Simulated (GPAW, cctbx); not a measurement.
## By hand: from a DFT structure factor to an extinction distance in SnPt3

SnPt3, Pm-3m (no. 221), a = 4.0560 Å, b = 4.0560 Å, c = 4.0560 Å, α = 90.00°, β = 90.00°, γ = 90.00°.

| atom | mult. | x | y | z |
| --- | --- | --- | --- | --- |
| Pt1 | 3 | 0 | 1/2 | 1/2 |
| Sn1 | 1 | 0 | 0 | 0 |

The structure was built from the Cu3Au structure type, with a starting volume within about 10 % of a database entry's, and then relaxed; it need not be the stable form.

A DFT run (GPAW, PBE, 450 eV, 6×6×6 k-points, Fermi–Dirac width 0.1 eV) gives the static X-ray structure factor of 121 as 23.587 e for the conventional cell; superposed free atoms give 23.725 e. **Problem.** Find the Fourier component V of the crystal potential and the two-beam extinction distance at 200 kV in both cases.

### 1. Geometry

The cell volume is Ω = 66.72 Å³ and d(121) = 1.6559 Å, so g = 1/d = 0.6039 Å⁻¹.

### 2. The nuclei

Electrons feel nuclei as well as electrons, so the nuclear charges are summed with the same phases.

Phase sums Σ exp(2πi h·x), turned so that the total is real and positive: Pt +1.000, Sn -1.000. Then F_Z = 78 × (+1.000) + 50 × (-1.000) = 28.00 e. The electron term has the same sign for this reflection.

### 3. Mott–Bethe

Poisson's equation, term by term, gives V = (e/4πε₀)(F_Z − F)/(πΩg²), with e/4πε₀ = 14.3996 V Å.

The prefactor is 14.3996 × 1.6559²/(π × 66.72) = 0.18836 V per electron. Free atoms: (28.00 − 23.725) × 0.18836 = 0.805 V. Crystal: (28.00 − 23.587) × 0.18836 = 0.831 V. F changes by -0.58 % and V by +3.2 %: the same 0.14 e is measured against F_Z − F = 4.3 e in place of F = 23.7 e.

### 4. Extinction distance

In the two-beam case ξ = 1/(λU) with U = 2γm₀eV/h², that is ξ = 150.41 V Å²/(γλV).

At 200 kV, λ = 0.02508 Å and γ = 1.3914. Free atoms: ξ = 5353 Å. Crystal: ξ = 5186 Å. The thickness fringes go as sin²(πt/ξ), so the two patterns slip by a quarter of a period when t|1/ξ₁ − 1/ξ₀| = 1/4, at t ≈ 4146 nm, thicker than usual samples. Thermal motion, absorption and many-beam coupling, left out here, change a real pattern.

### 5. Answer

V(121) is 0.83 V against 0.81 V, and ξ is 5186 against 5353 Å. Limits: static atoms, two beams.

Wall times of the underlying runs (SnPt3), on shared hosts:

| program | run | level | atoms | k-mesh | cutoff | hardware | wall time |
| --- | --- | --- | --- | --- | --- | --- | --- |
| GPAW | relaxation | PBE | 4 | 5×5×5 | 570 eV | 4 MPI ranks of Arm Neoverse N1 | 33 s |
| GPAW | SCF and density | PBE | 4 | 6×6×6 | 450 eV | 4 MPI ranks of Arm Neoverse N1 | 17 s |
| cctbx | structure factors | – | – | – | – | 1 thread of Arm Neoverse N1 | 0.48 s |

Each time is that of one step. Some steps read the files of earlier runs, which need not all be listed here.
